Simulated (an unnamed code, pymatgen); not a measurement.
# Indexing a powder pattern

The list is the powder pattern of one crystalline phase, taken with neutrons of λ = 1 Å (absorption by B left out). It contains Lu, Ti and B. Its calculated density is 6.38 g/cm³.

The pattern is calculated, not measured: kinematic powder neutron diffraction, constant wavelength, bound coherent scattering lengths of natural elements, Lorentz factor 1/(sin² θ cos θ), nuclear scattering alone (pymatgen; isotropic B of 0.44 Å² (Lu), 0.59 Å² (Ti) and 0.82 Å² (B)). Listed are the 25 strongest lines between 2° and 80°.

```
2θ (°)      I
13.020   11.5
18.453  100.0
22.650   12.0
26.212    0.5
29.372    9.3
32.248   64.4
37.409    0.4
39.770    6.5
42.020   37.4
44.177    8.7
46.252    0.2
48.258    3.6
50.203   51.8
55.741    5.6
57.505   29.4
59.235    4.5
60.934    0.3
62.606    4.6
64.253   15.6
67.482    0.3
69.068    2.5
70.637   38.7
72.191    3.8
75.260    5.2
76.778   21.9
```

**Task.** Index the lines, give the cell and say what the absences tell of the space group.

Take 1/d² = (2 sin θ/λ)² for each line. The values are whole multiples N of one number, 0.051419 Å⁻², so the metric is cubic with N = h² + k² + l².

| 2θ (°) | 1/d² (Å⁻²) | N | hkl | a = d√N (Å) |
| --- | --- | --- | --- | --- |
| 13.020 | 0.05142 | 1 | 100 | 4.4101 |
| 18.453 | 0.10283 | 2 | 110 | 4.4101 |
| 22.650 | 0.15425 | 3 | 111 | 4.4101 |
| 26.212 | 0.20567 | 4 | 200 | 4.4101 |
| 29.372 | 0.25709 | 5 | 210 | 4.4100 |
| 32.248 | 0.30851 | 6 | 211 | 4.4100 |
| 37.409 | 0.41136 | 8 | 220 | 4.4099 |
| 39.770 | 0.46276 | 9 | 221, 300 | 4.4100 |
| 42.020 | 0.51418 | 10 | 310 | 4.4100 |
| 44.177 | 0.56562 | 11 | 311 | 4.4100 |
| 46.252 | 0.61702 | 12 | 222 | 4.4100 |
| 48.258 | 0.66845 | 13 | 320 | 4.4100 |
| 50.203 | 0.71986 | 14 | 321 | 4.4100 |
| 55.741 | 0.87413 | 17 | 410, 322 | 4.4100 |
| 57.505 | 0.92555 | 18 | 411, 330 | 4.4100 |
| 59.235 | 0.97696 | 19 | 331 | 4.4100 |
| 60.934 | 1.02837 | 20 | 420 | 4.4100 |
| 62.606 | 1.07979 | 21 | 421 | 4.4100 |

(The table shows the first 18 lines; the rest index alike.) Cell: a = 4.4100 Å; volume 85.8 Å³.

In the true structure no condition holds for general hkl: the lattice is primitive. The space group sets no further condition on zones or rows. Absences alone leave P23, Pm-3, P432, P-43m and Pm-3m; intensities must choose among them.

The cell's mass is ρV/1.6605 = 329 u, which 1 × LuTi3B (329.38 u each) matches.

The structure behind the pattern is LuTi₃B in Pm-3m (no. 221):

```
site  atom    x    y    z
  1a    Lu    0    0    0
  3c    Ti  1/2    0  1/2
  1b     B  1/2  1/2  1/2
```

A made-up structure: cell and coordinates come from a PBEsol relaxation of a made-up starting structure.

What the underlying runs cost (LuTi3B), all on 4 threads of Intel Xeon Platinum 8259CL at 2.50GHz (Skylake/Cascade Lake), shared host:

| program | run | level | atoms | k-mesh | cutoff | wall time |
| --- | --- | --- | --- | --- | --- | --- |
| pymatgen | neutron powder pattern | – | – | – | – | 1.8 s |
| unnamed code | cell relaxation | PBEsol | 5 | 6×6×6 | 420 eV | 14 s |

[Logs are printed without paths, hosts, clocks, repeated set-up lines and the standing remarks that a program may print on its own settings, such as how far it seeks lower states.]

[A formula made up here can match a known compound.]
